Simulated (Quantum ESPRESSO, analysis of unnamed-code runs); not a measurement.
## Vibrations at O_i in Si (Fd-3m) from displaced atoms (Quantum ESPRESSO)

The cell holds 65 atoms: 64 Si and 1 O. Its edges and angles: a = 10.803 Å, b = 10.803 Å, c = 10.803 Å, α = 90.0°, β = 90.0°, γ = 90.0°. It derives from Si. Nearest the centre at fractional (0.438, 0.438, 0.562): O65 at 0.43 Å, Si57 at 1.57 Å, Si16 at 1.58 Å, Si23 at 2.99 Å, Si27 at 2.99 Å, Si61 at 3.06 Å, Si12 at 3.06 Å, Si38 at 3.12 Å.

| Property | Result |
| --- | --- |
| method | Quantum ESPRESSO plane-wave DFT, LDA-PW92, JTH 2.0 LDA potentials; relaxation of all atoms of a defect supercell at fixed charge in a uniform background (and 2 further levels or steps) |
| program | Quantum ESPRESSO 7.5 and analysis of the unnamed code runs 0.2.0 |
| settings of one run | cutoff 489.805 eV, 139 bands, potential files Si: Si.LDA_PW-JTH.UPF, O: O.LDA_PW-JTH.UPF, valence Si: 4.0, O: 6.0 e, potential kinds Si: paw, O: paw |
| cost | 31 runs, 19 min in all on 4 MPI ranks of Arm Neoverse V1, shared host (the runs of this entry) |
| notes | The program’s warnings: negative rho. Limits: harmonic modes at zero temperature, one cell at the zone centre, and LDA-PW92’s own bond lengths, which move frequencies by a few per cent; hydrogen in a bridge or a short hydrogen bond is strongly anharmonic, and modes on the outer displaced atoms depend on the cut. |
| atoms displaced | 5 |
| highest modes | 1078, 601, 480 (2 modes), 395 cm⁻¹ |
| highest mode lies on | O65, share 0.79 |

The highest mode lies at 1078 cm⁻¹, with a share of 0.79 on O65. In the relaxed cell the nearest neighbours of O65 are Si16 at 1.62 Å, Si57 at 1.62 Å and Si42 at 2.87 Å.

[Hosts, paths, dates, database ids (printed as entryN), source tags and the programs' standing remarks are cut or masked in the printed files.]
